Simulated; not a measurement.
# Photoemission of Si(111) with OH on 25 % of the top atoms and H on the rest, oxygen in 3 back bonds, part 2 of 2

What would XPS and angle-resolved spectra of Si(111) with OH on 25 % of the top atoms and H on the rest, oxygen in 3 back bonds look like?

DFT, PBE, plane-wave PAW, default files, scalar-relativistic.

So far: The structure; Bands by layer.

## Step 2: Bands by layer (continued)

The DOS has structure finer than the step of the table below, so its rows give means over 1 eV, whole bins alone (the curve runs from -23.4 to 5.22 eV). Peaks (eV: height): total -3.5: 23.6, -2.4: 24.0, -1.3: 18.8, 4.4: 30.0; Si 3p -2.4: 20.4, -1.6: 13.9, -1.3: 16.4, 4.4: 15.0; Si 3s -10.6: 6.51, -9.6: 6.72, -9.1: 10.5, -8.4: 5.63; O 2p -5.8: 6.11, -5.1: 3.56, -4.4: 7.49, -3.5: 5.95; H 1s -5.9: 1.25, -3.8: 3.63, -2.5: 1.52, 3.8: 1.84.

DOS against E, zero at the valence-band maximum; means over each step; values in states/eV/cell:

```tsv
E (eV)	total	Si 3p	Si 3s	O 2p	H 1s	O 2s
-22	0.969	0.0588	0.184	0.0299	0.0498	0.638
-21	2.89	0.328	0.235	0.0727	0.196	2.04
-20	4.14	0.707	0.171	0.0447	0.0111	3.18
-19	0	0	0	0	0	0
-18	0	0	0	0	0	0
-17	0	0	0	0	0	0
-16	0	0	0	0	0	0
-15	0	0	0	0	0	0
-14	0	0	0	0	0	0
-13	0	0	0	0	0	0
-12	0.0736	0.00373	0.0636	0.00411	0.00166	5.0e-5
-11	3.89	0.587	2.65	0.503	0.113	0.0135
-10	8.14	1.71	4.84	1.17	0.295	0.0631
-9	9.57	2.32	5.30	1.34	0.478	0.0567
-8	7.47	2.06	3.30	1.44	0.552	0.0568
-7	8.50	3.19	3.12	1.42	0.597	0.0783
-6	11.5	4.51	3.20	2.71	0.780	0.163
-5	8.23	2.94	1.30	3.00	0.739	0.129
-4	16.9	8.08	1.16	5.60	1.74	0.0643
-3	14.8	10.5	0.909	1.81	1.34	0.0271
-2	16.1	14.1	0.744	0.510	0.550	0.0299
-1	12.8	10.9	0.361	0.734	0.422	0.0533
0	1.98	1.83	0.0244	0.0569	0.00525	0.00338
1	1.78	1.03	0.450	0.0133	0.0372	0.0163
2	9.93	5.50	2.41	0.163	0.348	0.0969
3	17.2	9.67	3.12	0.159	0.793	0.121
4	22.8	12.3	2.59	0.229	1.43	0.182
```

This run's widths, added to any smearing of the DOS itself: Gaussian 0.35 eV, Lorentzian 0.05 eV plus 0.03 an eV of depth. Table of intensity by binding energy, zero at the valence-band maximum; values in % of the maximum within 13 eV:

```tsv
binding energy (eV)	21.2 eV	40.8 eV	1486.7 eV	5414.7 eV
0	1.89	1.85	5.46	2.44
2	17.0	15.7	48.7	24.6
4	87.4	84.8	51.8	28.6
6	47.2	47.3	70.8	59.3
8	26.3	25.9	56.7	53.1
10	21.3	22.1	76.7	76.0
12	-	1.36	5.59	5.50
14	-	0.411	1.53	1.30
16	-	0.318	1.59	1.17
18	-	0.588	4.14	2.75
20	-	12.0	99.5	63.7
22	-	3.04	23.3	15.6
```

Maxima picked by a test of local sharpness, so broad peaks and shoulders can be missing; peaks within 0.45 eV of a curve's cut are left out. Valence peaks, by row:

```tsv
photon energy (eV)	binding energy (eV)	height (% of the maximum within 13 eV)	main shell	its share (%)
21.2	7.505	37.5	O 2p	83.57
21.2	6.605	25.33	O 2p	69.56
21.2	5.755	66.72	O 2p	87.49
21.2	4.305	100	O 2p	89.6
21.2	3.605	91.36	O 2p	78.85
21.2	2.505	27	O 2p	47.93
21.2	1.005	23.66	O 2p	57.95
40.8	20.16	12.79	O 2s	84.93
40.8	7.505	37.82	O 2p	86.39
40.8	6.605	24.05	O 2p	76.38
40.8	5.755	67.19	O 2p	90.56
40.8	4.305	100	O 2p	93.4
40.8	3.605	84.43	O 2p	88.94
40.8	2.505	22.76	O 2p	59.26
40.8	0.955	23.06	O 2p	63.43
1487	21.41	54.08	O 2s	88.31
1487	20.11	105.3	O 2s	94.83
1487	9.205	100	Si 3s	87.09
1487	7.355	61.8	Si 3s	74.37
1487	6.505	70.92	Si 3s	73.64
1487	5.855	75.67	Si 3s	59.99
1487	5.105	46.04	Si 3s	51.6
1487	4.355	56.61	Si 3s	35.79
1487	3.555	65.31	Si 3p	46.42
1487	2.355	59.43	Si 3p	71.74
1487	1.405	49.76	Si 3p	75.63
5415	21.41	36.13	O 2s	84.05
5415	20.11	67.36	O 2s	94.23
5415	9.155	100	Si 3s	95.38
5415	7.255	55.17	Si 3s	90.53
5415	6.505	64.29	Si 3s	89.26
5415	5.905	60.93	Si 3s	82.63
5415	4.405	32.44	Si 3s	66.77
5415	3.505	36.44	Si 3s	60.17
5415	2.355	31.23	Si 3p	49.24
5415	1.605	24.63	Si 3p	51.79
```

From the valence-band maximum. Planar mean, electrostatic potential against z:

```tsv
z (Å)	planar mean, electrostatic potential (eV)
0	4.70
1	4.77
2	4.79
3	4.79
4	4.79
5	4.78
6	4.65
7	2.26
8	-3.91
9	-10.9
10	0.0839
11	-1.81
12	-11.1
13	-1.95
14	0.00485
15	-10.3
16	-6.45
17	1.09
18	3.27
19	4.42
20	4.61
21	4.62
22	4.62
23	4.62
24	4.62
25	4.67
```

The intensity has structure finer than the step of the table below, so its rows give means over 1 eV, whole bins alone (the curve runs from -23.4 to 1.42 eV). Peaks (eV: height): O K -7.5: 35.4, -5.7: 64.5, -4.3: 99.7; O K, E along x -7.4: 39.8, -5.7: 66.4, -4.4: 90.7; O K, E along y -5.7: 58.0, -4.2: 124, -3.5: 113; O K, E along z -7.5: 37.9, -5.8: 69.4, -4.4: 88.4; Si K-beta -2.3: 99.9.

Shapes are the site's partial DOS without matrix elements, which overweights lines from ligand s bands. Table of intensity by emission energy less the core level's binding energy, zero at the valence-band maximum; means over each step; 7 of 9 lines; values in % of the unpolarised maximum:

```tsv
emission energy less the core level's binding energy (eV)	O K	O K, E along x	O K, E along y	O K, E along z	Si K-beta	Si K-beta, E along x	Si K-beta, E along y
-22	0.585	0.932	0.529	0.295	0.943	0.851	0.836
-21	1.02	1.86	0.816	0.366	2.36	1.98	1.90
-20	0.830	1.38	0.840	0.268	3.38	3.64	3.58
-19	0.280	0.391	0.278	0.171	1.18	1.29	1.30
-18	0.201	0.242	0.185	0.175	0.567	0.588	0.588
-17	0.212	0.237	0.191	0.208	0.470	0.478	0.477
-16	0.253	0.272	0.225	0.261	0.488	0.495	0.494
-15	0.325	0.343	0.285	0.346	0.570	0.579	0.577
-14	0.453	0.474	0.390	0.494	0.730	0.744	0.742
-13	0.721	0.750	0.607	0.805	1.05	1.08	1.08
-12	1.72	1.77	1.41	1.98	2.00	2.07	2.07
-11	9.02	9.23	7.04	10.8	5.92	6.29	6.25
-10	19.6	20.0	15.2	23.4	12.8	13.9	13.8
-9	22.9	24.9	17.2	26.7	17.2	18.8	18.7
-8	26.9	30.4	22.2	28.1	17.6	19.6	19.4
-7	26.1	29.8	21.0	27.5	24.7	23.2	23.2
-6	44.1	46.2	38.6	47.6	31.7	29.4	29.6
-5	61.0	66.5	55.3	61.3	31.7	27.3	28.0
-4	88.3	74.4	110	80.7	57.7	50.8	50.9
-3	36.0	24.7	53.0	30.3	81.2	77.0	76.8
-2	11.9	11.9	14.1	9.61	95.2	98.8	98.9
-1	13.0	15.0	16.1	7.96	75.0	78.8	79.0
0	2.52	3.09	3.17	1.30	22.8	27.6	27.4
```

Shapes are the site's partial DOS without matrix elements, which overweights lines from ligand s bands. Emission peaks, by row, the first 40 of 47 rows:

```tsv
line	energy (eV)	height (%)
O K	-8.655	23.82
O K	-7.505	35.45
O K	-5.705	65.02
O K	-4.305	100
O K	-0.955	15.78
O K, E along x	-8.605	27.75
O K, E along x	-7.405	40.06
O K, E along x	-5.705	67
O K, E along x	-4.355	90.81
O K, E along x	-0.905	18.64
O K, E along y	-9.605	18.06
O K, E along y	-9.055	18.05
O K, E along y	-7.555	29.04
O K, E along y	-5.705	58.29
O K, E along y	-4.205	125.3
O K, E along y	-3.505	113.6
O K, E along y	-0.955	20.04
O K, E along z	-9.355	26.81
O K, E along z	-8.705	27.5
O K, E along z	-7.505	37.97
O K, E along z	-6.705	23.59
O K, E along z	-5.755	70.02
O K, E along z	-4.405	88.4
O K, E along z	-3.805	79.6
O K, E along z	-1.655	10.46
Si K-beta	-9.105	17.92
Si K-beta	-5.905	32.75
Si K-beta	-2.305	100
Si K-beta, E along x	-9.105	19.64
Si K-beta, E along x	-5.905	31.22
Si K-beta, E along x	-2.155	103.3
Si K-beta, E along y	-9.105	19.57
Si K-beta, E along y	-5.905	31.51
Si K-beta, E along y	-2.155	103.2
Si K-beta, E along z	-9.055	14.57
Si K-beta, E along z	-6.505	39.28
Si K-beta, E along z	-3.505	89.68
Si K-beta, E along z	-2.455	102.6
Si K-beta, E along z	-1.405	82.56
Si L2,3	-9.155	100
```

The spectra weight each projected shell by its atomic cross section (Dirac–Hartree–Slater) and angular factor, for unpolarised light with the analyser at 45° from the beam. Broadening, on top of any smearing of the DOS itself: a Gaussian of 0.35 eV and a Lorentzian of 0.05 eV plus 0.03 times the binding energy (full widths), Fermi edge at 300 K. Each atom is damped by exp[−depth/(λ cos θ)], θ = 0° from the normal, λ from the universal curve. Curves are cut 10 eV under the photon energy, above any shell that the free atom's threshold puts out of reach, or at the lower edge of the window: 11.2 eV at 21.2 eV, 23.4 eV at 40.8 eV, 23.4 eV at 1486.7 eV and 23.4 eV at 5414.7 eV. Dipole terms alone, which is rough above 3 keV; no background, satellites or final-state effects.

Share of each shell in the spectrum's area (%), by photon energy:

```tsv
shell	21.2 eV	40.8 eV	1486.7 eV	5414.7 eV
O 2s	0.0	5.7	25.0	21.0
O 2p	77.8	78.6	6.5	1.6
H 1s	11.6	2.7	0.1	0.0
Si 3s	2.5	4.3	47.3	67.5
Si 3p	8.2	8.8	21.1	9.9
```

Regions along c: top from 15.6 to 22.6 Å, middle from 9.8 to 15.6 Å, bottom from 3.0 to 9.7 Å. The top region's edge passes close to a layer, so the weights are only a guide.

The largest force component on a free atom is 0.019 eV/Å, so the atoms are at rest for these settings too.

## Step 3: Core holes

XPS shifts tell sites apart. Each chosen atom gets a core hole in a self-consistent pass of its own.

The input, input.yaml:

```yaml
crystal:
  lattice:
    - [7.6791796437, 0.0, 0.0]
    - [3.8395898218, 6.6503646517, 0.0]
    - [0.0, 0.0, 25.5337769138]
  atoms:
    - { symbol: H, position: [0.1194331196, -0.0142608564, 0.7273711866] }
    - { symbol: O, position: [0.0002662258, 0.00508521, 0.7093027801] }
    - { symbol: H, position: [0.4557239809, 0.0013738489, 0.6650189285] }
    - { symbol: H, position: [0.0044607705, 0.5283459807, 0.665446504] }
    - { symbol: H, position: [0.5391745401, 0.4589003126, 0.6651062857] }
    - { symbol: Si_h, position: [0.0050792537, -0.0030533516, 0.6455791148] }
    - { symbol: O, position: [1.0372066879, 0.1677535523, 0.6168173755] }
    - { symbol: O, position: [0.7944689612, 1.0263900683, 0.6233255986] }
    - { symbol: O_h, position: [0.1796203974, 0.7878790813, 0.6201656336] }
    - { symbol: Si, position: [0.4475142412, 0.0015141192, 0.6060570663] }
    - { symbol: Si, position: [0.0058792661, 0.5448973291, 0.6067568669] }
    - { symbol: Si_h, position: [0.5518823437, 0.4416283636, 0.6063871448] }
    - { symbol: Si_h, position: [0.8674658811, 0.3545717589, 0.5778827382] }
    - { symbol: Si, position: [0.3346359643, 0.3305219182, 0.5757355814] }
    - { symbol: Si, position: [0.7790242279, 0.8645457712, 0.580517469] }
    - { symbol: Si, position: [0.3601117639, 0.7718328159, 0.5784968818] }
    - { symbol: Si, position: [0.8460717948, 0.3302926885, 0.4856997098] }
    - { symbol: Si, position: [0.3335682435, 0.3327775839, 0.484075307] }
    - { symbol: Si, position: [0.8248180982, 0.8473781428, 0.4873899978] }
    - { symbol: Si, position: [0.3295241313, 0.8231729234, 0.4862200063] }
    - { symbol: Si_h, position: [0.1752329297, 0.1573571016, 0.453945831] }
    - { symbol: Si, position: [0.6673409751, 0.1746678762, 0.4539958884] }
    - { symbol: Si, position: [0.157534811, 0.6667673538, 0.4540297855] }
    - { symbol: Si, position: [0.6669962895, 0.6680557931, 0.4559695101] }
    - { symbol: Si, position: [0.166666667, 0.166666667, 0.36202059] }
    - { symbol: Si, position: [0.666666667, 0.166666667, 0.36202059] }
    - { symbol: Si, position: [0.166666667, 0.666666667, 0.36202059] }
    - { symbol: Si, position: [0.666666667, 0.666666667, 0.36202059] }
    - { symbol: Si, position: [0.0, 0.0, 0.331325837] }
    - { symbol: Si, position: [0.5, 0.0, 0.331325837] }
    - { symbol: Si, position: [0.0, 0.5, 0.331325837] }
    - { symbol: Si, position: [0.5, 0.5, 0.331325837] }
    - { symbol: H, position: [0.0, 0.0, 0.274146673] }
    - { symbol: H, position: [0.5, 0.0, 0.274146673] }
    - { symbol: H, position: [0.0, 0.5, 0.274146673] }
    - { symbol: H, position: [0.5, 0.5, 0.274146673] }
kpoints:
  mp_grid: { grid: [3, 3, 1] }
scf:
  occupations: { method: fermi_dirac, width: 0.02 }
  n_extra_bands: 25
hamiltonian:
  xc: pbe
  pseudopotentials: { kind: paw }
output:
  forces: true
  write_potential: true
  volumetric_format: []
  core_levels:
    shells: { O_h: "1s", Si_h: "2p" }
    counted_from: conduction_bottom
    add_spin: false
efield:
  axis: 3
  dipole_correction: true
```

Run with:

```
> dft run input.yaml --threads 4 --pin off --max-ram 11264MiB --backend cpu --events-out ev --progress --plain --runs-dir out
```

Numbers of over 12 decimals in the logs are rounded to 6 here.

Log:

```text
[...]
Crystal: 36 atoms, lattice volume = 1303.993 Å³
Basis set: ecut = 420 eV, 25435 PW (Γ), exchange–correlation on 108×108×360 points (8 copies of the dense FFT grid, shifted against one another)
Bands: 89, of which v1, the nominal top of the filled ones, is band 64 counted from 1 (63 counted from 0)
Symmetry: 1 space group operations
[...]
k-points: 5 of 9 (time reversal used)
[...]
SCF iter   1: F=—  HF=-17657.757651 eV  |F-HF|=—  |Δ(HF+E_count)|=         —  Δρ=2.12e-3  dr2=3.59e-1  ethr=1.77e-3  p=-0.058 e·Å  D=-8.08e-3 V/Å  ΔV_dip=0.21 eV  dr2_dipole=1.02e-2  V_vac-E_F(+/−)=4.04/3.83 eV  ⟨swp⟩=8.6  Hψ=2475  notcnv=0  defer=37
[...]
SCF iter   9: F=-17657.708908 eV  HF=-17657.708908 eV  |F-HF|=5.52e-9  |Δ(HF+E_count)|=   4.32e-7  Δρ=2.04e-6  dr2=4.51e-8  ethr=7.81e-11  p=0.047 e·Å  D=6.57e-3 V/Å  ΔV_dip=-0.17 eV  dr2_dipole=1.51e-11  V_vac-E_F(+/−)=4.02/4.19 eV  ⟨swp⟩=26.0  Hψ=5006  notcnv=0
SCF 1 converged in 9 iterations: F = -17657.708908 eV  dr2 = 4.51e-8
[...]
── core hole 1/5: 2p of Si_h 5 ──
── 2p of Si_h 5: 102.792 eV over the cell without the hole, in 17 iterations ──
── core hole 2/5: 1s of O_h 8 ──
── 1s of O_h 8: 531.344 eV over the cell without the hole, in 14 iterations ──
── core hole 3/5: 2p of Si_h 11 ──
── 2p of Si_h 11: 99.923 eV over the cell without the hole, in 13 iterations ──
── core hole 4/5: 2p of Si_h 12 ──
── 2p of Si_h 12: 100.511 eV over the cell without the hole, in 14 iterations ──
── core hole 5/5: 2p of Si_h 20 ──
── 2p of Si_h 20: 99.943 eV over the cell without the hole, in 17 iterations ──
SCF converged after 9 iterations
Free energy (F): -17657.708908 eV
[...]
Internal energy: -17657.708908 eV  (E = F + TS)
E sigma→0 (E₀):  -17657.708908 eV
Fermi energy:    0.192073 eV
Dipole field:    D = 0.006573 V/Å  (p = 0.047365 e·Å, saw-weighted, corrected)
Work function:   Φ+ = 4.0236 eV   Φ− = 4.1914 eV
[...]
--- Forces (eV/Å), atoms counted from 1 ---
  atom   1  H       -0.00470365     0.01230916    -0.01176545
  atom   2  O       -0.00911996    -0.00930177     0.00237146
  atom   3  H        0.00480303    -0.00314209     0.00805510
  atom   4  H       -0.00312836     0.00158894    -0.00378822
  atom   5  H        0.00058203    -0.00582985    -0.00667433
  atom   6  Si_h     0.01293243     0.00202962    -0.01345991
  atom   7  O        0.00420222     0.00179489     0.00719148
  atom   8  O       -0.00560479     0.01277318     0.01267651
  atom   9  O_h      0.00705382    -0.01912646    -0.00023051
  atom  10  Si      -0.01340479    -0.00510550    -0.00699733
  atom  11  Si       0.00256370     0.00699711    -0.00725361
  atom  12  Si_h    -0.00314703     0.00965372    -0.00144076
  atom  13  Si_h    -0.00339086    -0.00820224     0.01283738
  atom  14  Si       0.00097640     0.00431676     0.00263282
  atom  15  Si       0.01905364    -0.00640554     0.00909594
  atom  16  Si      -0.00912919     0.01208012     0.00667219
  atom  17  Si      -0.00320195     0.01463742    -0.00483545
  atom  18  Si       0.00203488     0.00202988     0.00252316
  atom  19  Si      -0.01091656    -0.01262908    -0.00927640
  atom  20  Si       0.00951091    -0.00761639    -0.00199218
  atom  21  Si_h     0.00221433    -0.00495449     0.00231119
  atom  22  Si      -0.00066198     0.00325384     0.00089849
  atom  23  Si      -0.00269838     0.00152923    -0.00121946
  atom  24  Si       0.00158574     0.00234801    -0.00077730
  atom  25  Si       0.03436701    -0.14721404    -0.17415342
  atom  26  Si       0.09497804     0.06459283    -0.16159734
  atom  27  Si      -0.15390377     0.04381147    -0.15484688
  atom  28  Si       0.02691581     0.03411483     0.17953788
  atom  29  Si       0.00090903     0.00272530     0.80926061
  atom  30  Si      -0.05462070     0.03592380     0.85298449
  atom  31  Si       0.06362283     0.03107993     0.86569414
  atom  32  Si      -0.01173554    -0.06861701     0.89324295
  atom  33  H        0.00023161    -0.00140673    -0.78024823
  atom  34  H        0.03820620    -0.01729452    -0.77771705
  atom  35  H       -0.03877508    -0.02689166    -0.77646962
  atom  36  H        0.00142036     0.04414739    -0.77323499
  max |Σ_I F_I| component: 2.14e-5 eV/Å
--- Band table (eV; the first three rows and the last of 5) ---
  k-point 0: bands = [... 60 lower, -0.8795, -0.8550, -0.4100, -0.4029, 0.7765, 0.9703, 0.9885, 1.0657, ... 21 higher]
  k-point 1: bands = [... 60 lower, -1.3711, -1.3110, -1.1076, -0.7677, 1.0133, 1.3691, 1.6144, 1.7759, ... 21 higher]
  k-point 2: bands = [... 60 lower, -1.3878, -1.3035, -1.1039, -0.7721, 1.0236, 1.3729, 1.6256, 1.7987, ... 21 higher]
  k-point 4: bands = [... 60 lower, -1.6840, -1.3528, -1.3190, -1.1738, 1.6961, 1.8406, 2.0254, 2.2306, ... 21 higher]
--- Core levels from the conduction bottom, as differences alone (as output.core_levels.counted_from types it; a hole's nearest image at 7.7 Å) ---
  the holes have no spin, as output.core_levels.add_spin types it
  atom         alike  shell      binding/eV   shift/eV difference/eV images/eV   SCF
  Si_h 5           1     2p               –     +0.000       102.792         –    17
  O_h 8            1     1s               –     +0.000       531.344         –    14
  Si_h 11          1     2p               –     -2.870        99.923         –    13
  Si_h 12          1     2p               –     -2.282       100.511         –    14
  Si_h 20          1     2p               –     -2.850        99.943         –    17
  the dataset of Si_h with a 2p hole: scattering error 0.000 eV (0.000 eV in the local channel); free atom: scalar-relativistic, large and small components
  the two lines of Si_h's 2p: 2p1/2 +0.408 eV and 2p3/2 -0.204 eV off its levels, 1 : 2 in strength
  the dataset of O_h with a 1s hole: scattering error 0.001 eV (0.001 eV in the local channel); free atom: scalar-relativistic, large and small components
```

The job ended after 3.3 min (4 threads of Arm Neoverse V2, shared host; peak memory 2.6 GiB).

Each level is the free energy with the hole less that without it. The electron stays in the lowest empty state, so these are excitation energies, not binding energies. The hole's nearest image is 7.7 Å away, and the holes carry no spin, so absolute levels are rough.

```tsv
atom	region	shell	level (eV)	shift (eV)	j lines (eV)	doubts
Si6	layer 1	2p	102.79	+2.85	103.20 / 102.59	-
O9	adsorbate	1s	531.34	-	-	-
Si12	layer 1	2p	99.92	-0.02	100.33 / 99.72	-
Si13	layer 2	2p	100.51	+0.57	100.92 / 100.31	-
Si21	middle	2p	99.94	+0.00	100.35 / 99.74	-
```

Levels of p, d and f shells are means over their two j lines, weighted by degeneracy; the splitting comes from the atom's own solve. Shifts count from the last listed atom of each element. With the electron kept in the cell, its attraction to the hole differs by site and enters these shifts.

The intensity has structure finer than the step of the table below, so its rows give means over 0.25 eV, whole bins alone (the curve runs from 98.2 to 105 eV). Peaks (eV: height): 99.737: 100, 100.334: 99.2, 100.931: 25.0, 102.585: 50.3, 103.209: 25.1.

The Si 2p lines of the listed atoms alone (other atoms of the cell aren't counted), as Gaussians 0.3 eV wide, no depth weighting. Table of intensity by Si 2p level; means over each step:

```tsv
Si 2p level (eV)	intensity (%)
99.00	1.8e-4
99.25	0.390
99.50	26.6
99.75	85.1
100.00	24.2
100.25	76.0
100.50	43.6
100.75	12.7
101.00	18.6
101.25	1.73
101.50	0.00621
101.75	0
102.00	0.00943
102.25	3.09
102.50	36.2
102.75	24.3
103.00	9.57
103.25	20.4
103.50	2.77
103.75	0.0153
104.00	0
```

## Step 4: Summary of results

| Quantity | Value |
| --- | --- |
| ionisation potential | 4.62 eV (upper face; lower face 4.79 eV) |
| electron affinity (Kohn–Sham) | 3.44 eV (slab's lowest empty level against the upper vacuum) |
| Si core shifts among the listed atoms, from the last listed one | -0.02 to +2.85 eV |

The valence top of Si(111) with OH on 25 % of the top atoms and H on the rest, oxygen in 3 back bonds lies 4.62 eV (upper face; lower face 4.79 eV) below the vacuum and the lowest empty level 3.44 eV below the vacuum of the upper face. Only the strongest levels a point were stored, too few to count surface states. The upper face's value lies 0.17 eV below that of the hydrogen-covered lower face; the difference is the dipole step of the groups. Core shifts: Si -0.02 to +2.85 eV. Among the sites run, the most bound Si 2p level is that of Si6 (layer 1), bonded to 4 O; the least bound, 2.87 eV shallower, that of Si12 (layer 1), bonded to 3 Si and 1 H. That is the order that electronegative neighbours give as a rule, though screening of the hole enters too. These are excitation energies with the electron kept in the cell, so its attraction to the hole, which differs by site, enters the order. At 21.2 eV the valence spectrum has its highest listed peaks within 10.8 eV at 2.5 eV (mixed, O 2p leading), 3.6 eV (O 2p), 4.3 eV (O 2p), 5.8 eV (O 2p) and 7.5 eV (O 2p). At 1486.7 eV the valence spectrum has its highest listed peaks within 13 eV at 3.6 eV (mixed, Si 3p leading), 5.9 eV (Si 3s), 6.5 eV (Si 3s), 7.4 eV (Si 3s) and 9.2 eV (Si 3s), and the deeper O 2s line at 20.1 eV is higher still. The shell named is the one with most of the intensity, cross sections included, not always the one with most states there. In the main run, from 1486.7 eV towards hard X-rays the Si 3s share grows by 20 points, as its cross section falls more slowly with photon energy than those of the shells it gains on. The spectra rest on a 3×3×1 mesh, so closely spaced maxima can be ripples of the mesh. The slab's own atoms span 8.0 Å, so bulk bands appear as a few quantum-well levels, and states of the two faces can mix. The affinity uses the Kohn–Sham gap, which is too small, so the true affinity is lower and the true ionisation potential usually higher.

[Logs are printed without paths, hosts, clocks, repeated set-up lines and the standing remarks that a program may print on its own settings, such as how far it seeks lower states.]

[Hosts, paths, dates, database ids (printed as entryN), source tags and the programs' standing remarks are cut or masked in the printed files.]

[Maps of the electrostatic potential energy from the program leave out the sawtooth potential of an applied field or a dipole correction, so their vacuum need not be flat; work functions include it.]
